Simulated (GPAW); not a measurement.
# 1T-BiTeI monolayer: work function by functional and basis

Wanted: work functions and dipole of 1T-BiTeI monolayer, with the cost of each level. Where a layer proves gapped, the work function hangs on where the smearing puts the Fermi level, and the band edges take its place.

Program: GPAW 26.7.0. Level of theory: GPAW, PAW setups; layer in a repeated cell with vacuum, relaxation of atoms and in-plane cell, in the first sound run; inputs show where later runs differ. Results are calculated unless marked as measured.

**1. Set-up**

The cell holds 3 atoms: 1 I, 1 Bi and 1 Te. Its edges and angles: a = 4.377 Å, b = 4.377 Å, c = 21.226 Å, α = 90.0°, β = 90.0°, γ = 120.0°. Vacuum lies along c.

**2. Relaxing the atoms**

Forces are removed first; all later runs use this geometry.

Input file run.py:

```python
import json
import numpy as np
from ase import Atoms
from ase.filters import FrechetCellFilter
from ase.optimize import BFGS
from gpaw import GPAW, PW

slab = Atoms(
    ['I', 'Bi', 'Te'],
    positions=[
        [2.18863, 1.26360, 9.00000],
        [0.00000, 0.00000, 10.68506],
        [-0.00000, 2.52721, 12.22565]],
    cell=[[4.37725, 0.0, 0.0], [-2.18862, 3.79081, 0.0], [0.0, 0.0, 21.2256]],
    pbc=[True, True, True])

slab.calc = GPAW(mode=PW(600), xc='PBE', kpts={'size': (9, 9, 1), 'gamma': True},
                 occupations={'name': 'fermi-dirac', 'width': 0.05}, nbands='160%',
                 convergence={'density': 1e-05}, maxiter=200,
                 symmetry={'tolerance': 1e-3}, txt='slab.txt')
result = {}
# The in-plane cell is free; stress needs a cell that repeats along all three vectors
path = []
opt = BFGS(FrechetCellFilter(slab, mask=[1, 1, 0, 0, 0, 1]), maxstep=0.2)
opt.attach(lambda: path.append((slab.get_potential_energy(), slab.positions.tolist(), slab.get_forces().tolist())))
result['relaxed'] = bool(opt.run(fmax=0.02, steps=45))
result['path'] = path
result['cell'] = slab.cell.tolist()
print('in-plane lattice', slab.cell.cellpar().round(4)[[0, 1, 5]])
energy = slab.get_potential_energy()
fermi = slab.calc.get_fermi_level()
v = slab.calc.get_electrostatic_potential().mean((0, 1)) - fermi
n = slab.calc.get_pseudo_density().mean((0, 1))
L = slab.cell[2, 2]
z = np.arange(len(v)) * L / len(v)
low, high = slab.positions[:, 2].min(), slab.positions[:, 2].max()
below, above = np.interp([low - 6.8, high + 6.8], z, v)
slopes = [np.interp(x, z, np.gradient(v, z)) for x in (low - 6.8, high + 6.8)]
eps = np.array([[slab.calc.get_eigenvalues(k, s) for k in range(len(slab.calc.get_ibz_k_points()))]
                for s in range(slab.calc.get_number_of_spins())]) - fermi
top, bottom = eps[eps < 0].max(), eps[eps > 0].min()
dipole = slab.get_dipole_moment()[2]
print(f'energy {energy:.4f} eV, Fermi level {fermi:.4f} eV, dipole {dipole:.5f} e A')
print(f'potential 6.8 A off the faces, from the Fermi level: lower {below:.4f} eV, upper {above:.4f} eV')
print(f'slope of the potential there: lower {slopes[0]:.5f}, upper {slopes[1]:.5f} eV/A')
print(f'nearest levels on the mesh: {top:.4f} and {bottom:.4f} eV')
print('magnetic moment', round(slab.get_magnetic_moment(), 3))
result.update(energy=energy, fermi=fermi, dipole=dipole, below=below, above=above, slopes=slopes, edges=[top, bottom],
              z=z.tolist(), v=v.tolist(), n=n.tolist(), positions=slab.positions.tolist(),
              forces=slab.get_forces(apply_constraint=False).tolist(), moments=slab.get_magnetic_moments().tolist())
json.dump(result, open('result.json', 'w'))
```

Launch:

```bash
$ OMP_NUM_THREADS=1 OPENBLAS_NUM_THREADS=1 python run.py
```

The log of the run:

```text
Step          Energy          fmax
BFGS:    0       -9.975455        1.971479
BFGS:    1      -10.117736        1.633387
BFGS:    2      -10.411109        0.516927
BFGS:    3      -10.427402        0.300284
BFGS:    4      -10.432512        0.271110
BFGS:    5      -10.440165        0.316707
BFGS:    6      -10.452113        0.300934
BFGS:    7      -10.462887        0.285257
BFGS:    8      -10.469968        0.319510
BFGS:    9      -10.473980        0.242524
BFGS:   10      -10.476240        0.146140
BFGS:   11      -10.477681        0.055563
BFGS:   12      -10.478052        0.012777
in-plane lattice [  4.4186   4.4186 119.9999]
energy -10.4781 eV, Fermi level -1.9710 eV, dipole 0.04794 e A
potential 6.8 A off the faces, from the Fermi level: lower 5.0751 eV, upper 4.9817 eV
slope of the potential there: lower 0.02426, upper 0.02423 eV/A
nearest levels on the mesh: -0.8101 and 0.7001 eV
magnetic moment 0.0
```

It took 14 min on 1 thread of Arm Neoverse V1, shared host; peak memory 0.5 GiB.

This step gave:

- dipole along the normal: 0.04794 e·Å
- levels nearest the Fermi level on the mesh: -0.8101, 0.7001 eV from the Fermi level

Table of electrostatic potential energy of an electron (without an applied field's), less the Fermi level, planar mean by z:

z (Å), electrostatic potential energy of an electron (without an applied field's), less the Fermi level, planar mean (eV) and a bar from the least value:
```
        0        5.0 ##############################
        1        5.1 ##############################
        2        5.1 ##############################
        3        5.1 ##############################
        4        5.1 ##############################
        5        5.1 ##############################
        6        5.2 ##############################
        7        4.9 #############################
        8       -0.5 ###################
        9       -8.4 #####
       10       -2.0 #################
       11      -10.9 
       12       -6.7 ########
       13       -3.5 ##############
       14        4.3 ############################
       15        4.8 #############################
       16        4.9 ##############################
       17        4.9 ##############################
       18        5.0 ##############################
       19        5.0 ##############################
       20        5.0 ##############################
       21        5.0 ##############################
```

The pseudo valence density, planar mean oscillates, so the rows of the table below give means over windows of 0.5 Å about each position, cut where the curve ends. Its maxima inside the range that stand out by 2 % of the span (Å: e/Å³): 8.14: 0.224, 9.20: 0.253, 10.79: 0.874, 12.91: 0.195. Its minima: 8.67: 0.111, 9.73: 0.187, 12.56: 0.0875.

Table of pseudo valence density, planar mean by z; means over each step:

z (Å), pseudo valence density, planar mean (e/Å³) and a bar:
```
      5.0      0.000 
      5.5      0.000 
      6.0      0.001 
      6.5      0.004 
      7.0      0.017 #
      7.5      0.070 ###
      8.0      0.184 ########
      8.5      0.163 #######
      9.0      0.198 #########
      9.5      0.216 ##########
     10.0      0.232 ###########
     10.5      0.623 #############################
     11.0      0.652 ##############################
     11.5      0.304 ##############
     12.0      0.227 ##########
     12.5      0.113 #####
     13.0      0.177 ########
     13.5      0.094 ####
     14.0      0.028 #
     14.5      0.007 
     15.0      0.002 
     15.5      0.000 
     16.0      0.000 
     16.5      0.000
```

The relaxation lowered the energy of the cell by 0.503 eV (energies extrapolated to zero smearing; the optimiser's log prints free energies). The largest force left on a free atom is 0.013 eV/Å.

**3. Plane waves, PBE**

The work function is the vacuum plateau of the electrostatic potential less the Fermi level; a dipole layer lets the two faces have plateaus of their own.

This step: GPAW, PAW setups; slab in vacuum (GPAW 26.7.0).

The cell differs from the one that the last finished run ended in (c 21.226 → 21.772 Å).

run.py: that of step 2 with these lines changed.

```diff
@@ -3,4 +3,2 @@
 from ase import Atoms
-from ase.filters import FrechetCellFilter
-from ase.optimize import BFGS
 from gpaw import GPAW, PW
@@ -10,21 +8,14 @@
     positions=[
-        [2.18863, 1.26360, 9.00000],
-        [0.00000, 0.00000, 10.68506],
-        [-0.00000, 2.52721, 12.22565]],
-    cell=[[4.37725, 0.0, 0.0], [-2.18862, 3.79081, 0.0], [0.0, 0.0, 21.2256]],
-    pbc=[True, True, True])
+        [2.20931, 1.27554, 9.00000],
+        [0.00000, 0.00000, 11.06936],
+        [-0.00000, 2.55109, 12.77241]],
+    cell=[[4.41861, -0.0, 0.0], [-2.2093, 3.82663, 0.0], [0.0, 0.0, 21.7724]],
+    pbc=[True, True, False])
 
-slab.calc = GPAW(mode=PW(600), xc='PBE', kpts={'size': (9, 9, 1), 'gamma': True},
+slab.calc = GPAW(mode=PW(400), xc='PBE', kpts={'size': (9, 9, 1), 'gamma': True},
                  occupations={'name': 'fermi-dirac', 'width': 0.05}, nbands='160%',
                  convergence={'density': 1e-05}, maxiter=200,
+                 poissonsolver={'dipolelayer': 'xy'},
                  symmetry={'tolerance': 1e-3}, txt='slab.txt')
 result = {}
-# The in-plane cell is free; stress needs a cell that repeats along all three vectors
-path = []
-opt = BFGS(FrechetCellFilter(slab, mask=[1, 1, 0, 0, 0, 1]), maxstep=0.2)
-opt.attach(lambda: path.append((slab.get_potential_energy(), slab.positions.tolist(), slab.get_forces().tolist())))
-result['relaxed'] = bool(opt.run(fmax=0.02, steps=45))
-result['path'] = path
-result['cell'] = slab.cell.tolist()
-print('in-plane lattice', slab.cell.cellpar().round(4)[[0, 1, 5]])
 energy = slab.get_potential_energy()
```

The log of the run:

```text
energy -10.4235 eV, Fermi level -2.0487 eV, dipole 0.03429 e A
potential 6.8 A off the faces, from the Fermi level: lower 5.2145 eV, upper 4.8457 eV
slope of the potential there: lower 0.00004, upper 0.00004 eV/A
nearest levels on the mesh: -0.8113 and 0.7010 eV
magnetic moment 0.0
```

It took 40 s on 1 thread; peak memory 0.25 GiB.

This step gave:

```
dipole along the normal                    : 0.03429 e·Å
levels nearest the Fermi level on the mesh : -0.8113, 0.7010 eV from the Fermi level
upper work function                        : 4.846 eV
lower work function                        : 5.214 eV
upper ionisation energy                    : 5.657 eV
```

Table of electrostatic potential energy of an electron (without an applied field's), less the Fermi level, planar mean by z:

z (Å), electrostatic potential energy of an electron (without an applied field's), less the Fermi level, planar mean (eV) and a bar from the least value:
```
        0        5.0 ##############################
        1        5.2 ##############################
        2        5.2 ##############################
        3        5.2 ##############################
        4        5.2 ##############################
        5        5.2 ##############################
        6        5.2 ##############################
        7        5.1 ##############################
        8        2.8 ##########################
        9      -11.9 #
       10       -0.4 #####################
       11      -12.5 
       12       -3.8 ###############
       13       -9.6 #####
       14        3.4 ###########################
       15        4.8 #############################
       16        4.8 #############################
       17        4.8 #############################
       18        4.8 #############################
       19        4.8 #############################
       20        4.8 #############################
       21        4.8 #############################
```

Table of pseudo valence density, planar mean by z:

| z (Å) | pseudo valence density, planar mean (e/Å³) |
| --- | --- |
| 0.00 | 0 |
| 0.62 | 0 |
| 1.24 | 0 |
| 1.66 | 0 |
| 2.28 | 0 |
| 2.90 | 0 |
| 3.53 | 0 |
| 4.15 | 8.7e-7 |
| 4.56 | 3.9e-6 |
| 5.18 | 2.7e-5 |
| 5.81 | 1.7e-4 |
| 6.43 | 0.00110 |
| 7.05 | 0.00706 |
| 7.67 | 0.0436 |
| 8.09 | 0.127 |
| 8.71 | 0.192 |
| 9.33 | 0.220 |
| 9.95 | 0.192 |
| 10.58 | 0.342 |
| 10.99 | 0.847 |
| 11.61 | 0.348 |
| 12.23 | 0.258 |
| 12.86 | 0.0848 |
| 13.48 | 0.170 |
| 13.89 | 0.0739 |
| 14.51 | 0.0144 |
| 15.14 | 0.00254 |
| 15.76 | 4.5e-4 |
| 16.38 | 7.9e-5 |
| 17.00 | 1.3e-5 |
| 17.42 | 3.6e-6 |
| 18.04 | 1.8e-6 |
| 18.66 | 0 |
| 19.28 | 0 |
| 19.91 | 0 |
| 20.32 | 0 |
| 20.94 | 0 |
| 21.57 | 0 |

The layer is gapped, so the Fermi level lies somewhere inside the gap, set by smearing and numerics, and these work functions are no property of the material; the band edges below the vacuum level are. The potential is flat to 3.9e-5 eV/Å where it is read, so the vacuum is wide enough.

**4. Self-consistent run: xc = "RPBE"**

The same geometry under RPBE, to see how far the functional moves the levels against the vacuum.

run.py: that of step 3 with these lines changed.

```diff
@@ -14,3 +14,3 @@
 
-slab.calc = GPAW(mode=PW(400), xc='PBE', kpts={'size': (9, 9, 1), 'gamma': True},
+slab.calc = GPAW(mode=PW(400), xc='RPBE', kpts={'size': (9, 9, 1), 'gamma': True},
                  occupations={'name': 'fermi-dirac', 'width': 0.05}, nbands='160%',
```

The log of the run:

```text
energy -9.5883 eV, Fermi level -1.9314 eV, dipole 0.03463 e A
potential 6.8 A off the faces, from the Fermi level: lower 5.1053 eV, upper 4.7329 eV
slope of the potential there: lower 0.00004, upper 0.00004 eV/A
nearest levels on the mesh: -0.8445 and 0.7343 eV
magnetic moment 0.0
```

Elapsed: 42 s, on 1 thread; peak memory 0.25 GiB.

Numbers from this step:

```
dipole along the normal                    : 0.03463 e·Å
levels nearest the Fermi level on the mesh : -0.8445, 0.7343 eV from the Fermi level
upper work function                        : 4.733 eV
lower work function                        : 5.105 eV
upper ionisation energy                    : 5.577 eV
```

Electrostatic potential energy of an electron (without an applied field's), less the Fermi level, planar mean against z:

| z (Å) | electrostatic potential energy of an electron (without an applied field's), less the Fermi level, planar mean (eV) |
| --- | --- |
| 0 | 4.92 |
| 1 | 5.11 |
| 2 | 5.11 |
| 3 | 5.11 |
| 4 | 5.11 |
| 5 | 5.10 |
| 6 | 5.10 |
| 7 | 4.98 |
| 8 | 2.70 |
| 9 | -12.0 |
| 10 | -0.526 |
| 11 | -12.7 |
| 12 | -3.94 |
| 13 | -9.74 |
| 14 | 3.32 |
| 15 | 4.64 |
| 16 | 4.73 |
| 17 | 4.73 |
| 18 | 4.73 |
| 19 | 4.73 |
| 20 | 4.73 |
| 21 | 4.73 |

The pseudo valence density, planar mean oscillates, so the rows of the table below give means over windows of 1 Å about each position, cut where the curve ends. Its maxima inside the range that stand out by 2 % of the span (Å: e/Å³): 8.5: 0.229, 9.5: 0.252, 11.0: 0.847, 13.3: 0.197. Its minima: 8.9: 0.120, 10.2: 0.191, 12.9: 0.0853.

The pseudo valence density, planar mean by z; means over each step:

z (Å), pseudo valence density, planar mean (e/Å³) and a bar:
```
        5      0.000 
        6      0.000 
        7      0.009 
        8      0.115 ######
        9      0.179 #########
       10      0.222 ###########
       11      0.625 ##############################
       12      0.283 ##############
       13      0.146 #######
       14      0.070 ###
       15      0.005 
       16      0.000 
       17      0.000
```

Force by atom:

| atom | x (eV/Å) | y (eV/Å) | z (eV/Å) | size |
| --- | --- | --- | --- | --- |
| I1 | 0.000 | 0.000 | -0.163 | 0.163 |
| Bi2 | 0.000 | 0.000 | -0.004 | 0.004 |
| Te3 | 0.000 | 0.000 | 0.167 | 0.167 |

The highest filled level lies 0.844 eV under the Fermi level, so the ionisation energy from the upper face is 4.733 + 0.844 = 5.577 eV, against 5.657 eV in the base run.

**5. Self-consistent run: xc = "LDA"**

The same geometry under LDA, to see how far the functional moves the levels against the vacuum.

run.py: that of step 4 with these lines changed.

```diff
@@ -14,3 +14,3 @@
 
-slab.calc = GPAW(mode=PW(400), xc='RPBE', kpts={'size': (9, 9, 1), 'gamma': True},
+slab.calc = GPAW(mode=PW(400), xc='LDA', kpts={'size': (9, 9, 1), 'gamma': True},
                  occupations={'name': 'fermi-dirac', 'width': 0.05}, nbands='160%',
```

The log of the run:

```text
energy -11.9446 eV, Fermi level -2.3552 eV, dipole 0.03509 e A
potential 6.8 A off the faces, from the Fermi level: lower 5.5038 eV, upper 5.1264 eV
slope of the potential there: lower 0.00004, upper 0.00004 eV/A
nearest levels on the mesh: -0.7580 and 0.6481 eV
magnetic moment 0.0
```

The job ended after 40 s (1 thread; peak memory 0.24 GiB).

Numbers from this step:

* dipole along the normal: 0.03509 e·Å
* levels nearest the Fermi level on the mesh: -0.7580, 0.6481 eV from the Fermi level
* upper work function: 5.126 eV
* lower work function: 5.504 eV
* upper ionisation energy: 5.884 eV

The highest filled level lies 0.758 eV under the Fermi level, so the ionisation energy from the upper face is 5.126 + 0.758 = 5.884 eV, against 5.657 eV in the base run.

**6. OptPBE vdW: xc = "optPBE-vdW"**

The same geometry under optPBE-vdW, to see how far the functional moves the levels against the vacuum (the van der Waals functionals take revPBE setups).

run.py: that of step 5 with these lines changed.

```diff
@@ -14,3 +14,3 @@
 
-slab.calc = GPAW(mode=PW(400), xc='LDA', kpts={'size': (9, 9, 1), 'gamma': True},
+slab.calc = GPAW(mode=PW(400), xc='optPBE-vdW', kpts={'size': (9, 9, 1), 'gamma': True},
                  occupations={'name': 'fermi-dirac', 'width': 0.05}, nbands='160%',
```

The log of the run:

```text
energy -55.7770 eV, Fermi level -2.1766 eV, dipole 0.03439 e A
potential 6.8 A off the faces, from the Fermi level: lower 5.3979 eV, upper 5.0280 eV
slope of the potential there: lower 0.00004, upper 0.00004 eV/A
nearest levels on the mesh: -0.8229 and 0.7145 eV
magnetic moment 0.0
```

It took 57 s on 1 thread; peak memory 0.48 GiB.

Numbers from this step:

```yaml
dipole_along_the_normal: 0.03439 e·Å
levels_nearest_the_fermi_level_on_the_mesh: -0.8229, 0.7145 eV from the Fermi level
upper_work_function: 5.028 eV
lower_work_function: 5.398 eV
upper_ionisation_energy: 5.851 eV
```

The highest filled level lies 0.823 eV under the Fermi level, so the ionisation energy from the upper face is 5.028 + 0.823 = 5.851 eV, against 5.657 eV in the base run.

**7. Self-consistent run: xc = "revPBE"**

The same geometry under revPBE, to see how far the functional moves the levels against the vacuum.

run.py: that of step 6 with these lines changed.

```diff
@@ -14,3 +14,3 @@
 
-slab.calc = GPAW(mode=PW(400), xc='optPBE-vdW', kpts={'size': (9, 9, 1), 'gamma': True},
+slab.calc = GPAW(mode=PW(400), xc='revPBE', kpts={'size': (9, 9, 1), 'gamma': True},
                  occupations={'name': 'fermi-dirac', 'width': 0.05}, nbands='160%',
```

The log of the run:

```text
energy -9.6745 eV, Fermi level -1.9441 eV, dipole 0.03445 e A
potential 6.8 A off the faces, from the Fermi level: lower 5.1077 eV, upper 4.7371 eV
slope of the potential there: lower 0.00004, upper 0.00004 eV/A
nearest levels on the mesh: -0.8380 and 0.7274 eV
magnetic moment 0.0
```

It took 41 s on 1 thread; peak memory 0.25 GiB.

This step gave:

```yaml
dipole_along_the_normal: 0.03445 e·Å
levels_nearest_the_fermi_level_on_the_mesh: -0.8380, 0.7274 eV from the Fermi level
upper_work_function: 4.737 eV
lower_work_function: 5.108 eV
upper_ionisation_energy: 5.575 eV
```

The electrostatic potential energy of an electron (without an applied field's), less the Fermi level, planar mean by z:

z (Å), electrostatic potential energy of an electron (without an applied field's), less the Fermi level, planar mean (eV) and a bar from the least value:
```
        0        4.9 ##############################
        1        5.1 ##############################
        2        5.1 ##############################
        3        5.1 ##############################
        4        5.1 ##############################
        5        5.1 ##############################
        6        5.1 ##############################
        7        5.0 ##############################
        8        2.7 ##########################
        9      -12.0 #
       10       -0.5 #####################
       11      -12.7 
       12       -3.9 ###############
       13       -9.7 #####
       14        3.3 ###########################
       15        4.6 #############################
       16        4.7 #############################
       17        4.7 #############################
       18        4.7 #############################
       19        4.7 #############################
       20        4.7 #############################
       21        4.7 #############################
```

The highest filled level lies 0.838 eV under the Fermi level, so the ionisation energy from the upper face is 4.737 + 0.838 = 5.575 eV, against 5.657 eV in the base run.

(Continued in part 2 of 2.)

[Logs are printed without paths, hosts, clocks, repeated set-up lines and the standing remarks that a program may print on its own settings, such as how far it seeks lower states.]

[Hosts, paths, dates, database ids (printed as entryN), source tags and the programs' standing remarks are cut or masked in the printed files.]
